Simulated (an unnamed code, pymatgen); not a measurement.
# Powder indexing, worked

The list is the powder pattern of one crystalline phase, taken with Mo Kα (mean) X-rays, λ = 0.71073 Å. Its formula is CoBiS3. Its calculated density is 5.89 g/cm³.

The pattern is calculated, not measured: kinematic powder X-ray diffraction, neutral independent atoms without anomalous dispersion, Lorentz-polarisation factor of an unpolarised beam without monochromator (pymatgen; isotropic B of 0.71 Å² (Bi), 1.21 Å² (Co) and 1.54 Å² (S)). Listed are all lines between 2° and 30°.

```
2θ (°)      I
 7.302   26.9
 9.502   15.7
11.994  100.0
13.453   33.7
14.634   11.9
15.323   35.5
17.477   24.4
19.070   31.1
19.928   31.0
20.444    9.2
21.345    5.1
22.027    4.0
22.588   36.6
24.036   16.6
24.122   11.7
25.899    3.6
25.978   15.4
27.096   10.1
28.099    3.7
28.774    1.1
29.293    6.5
29.514    1.2
29.725    7.6
```

Q: What are the crystal system, the lattice parameters and the possible space groups?

A cell with tetragonal axes accounts for every line: 1/d² = (h² + k²)/a² + l²/c². Least squares over the listed lines gives 1/a² = 0.054320 and 1/c² = 0.032111 Å⁻².

| 2θ (°) | 1/d² obs | hkl | 1/d² calc |
| --- | --- | --- | --- |
| 7.302 | 0.03211 | 001 | 0.03211 |
| 9.502 | 0.05432 | 100 | 0.05432 |
| 11.994 | 0.08643 | 101 | 0.08643 |
| 13.453 | 0.10864 | 110 | 0.10864 |
| 14.634 | 0.12844 | 002 | 0.12845 |
| 15.323 | 0.14075 | 111 | 0.14075 |
| 17.477 | 0.18277 | 102 | 0.18277 |
| 19.070 | 0.21729 | 200 | 0.21728 |
| 19.928 | 0.23708 | 112 | 0.23708 |
| 20.444 | 0.24938 | 201 | 0.24939 |
| 21.345 | 0.27159 | 210 | 0.27160 |
| 22.027 | 0.28900 | 003 | 0.28900 |
| 22.588 | 0.30372 | 211 | 0.30371 |
| 24.036 | 0.34331 | 103 | 0.34332 |

(The table shows the first 14 lines; the rest index alike.) Cell: a = 4.2906 Å, c = 5.5805 Å; volume 102.7 Å³.

In the true structure no condition holds for general hkl: the lattice is primitive. The space group sets no further condition on zones or rows. Absences alone leave P4, P-4, P4/m, P422, P4mm, P-42m, P-4m2 and P4/mmm; intensities must choose among them.

Z = ρV/(1.6605 M) = 5.89 × 102.7/(1.6605 × 364.11) = 1.00, so Z = 1.

Structure used (CoBiS₃, P4mm (no. 99)):

| site | atom | x | y | z |
| --- | --- | --- | --- | --- |
| 1a | Bi | 0 | 0 | 0.0282 |
| 1b | Co | 1/2 | 1/2 | 0.5955 |
| 2c | S | 0 | 1/2 | 0.7109 |
| 1b | S | 1/2 | 1/2 | 0.2062 |

The structure is made up (other elements in a known structure type) and was relaxed with DFT (PBE) in that symmetry; it need not be stable.

What the underlying runs cost (CoBiS3), all on 4 threads of Arm Neoverse V2, shared host:

| program | run | level | atoms | k-mesh | cutoff | wall time |
| --- | --- | --- | --- | --- | --- | --- |
| pymatgen | X-ray powder pattern | – | – | – | – | 1.1 s |
| unnamed code | cell relaxation | PBE, spin-polarised | 5 | 6×6×6 | 420 eV | 2.4 min |

[Logs are printed without paths, hosts, clocks, repeated set-up lines and the standing remarks that a program may print on its own settings, such as how far it seeks lower states.]

[A formula made up here can match a known compound.]
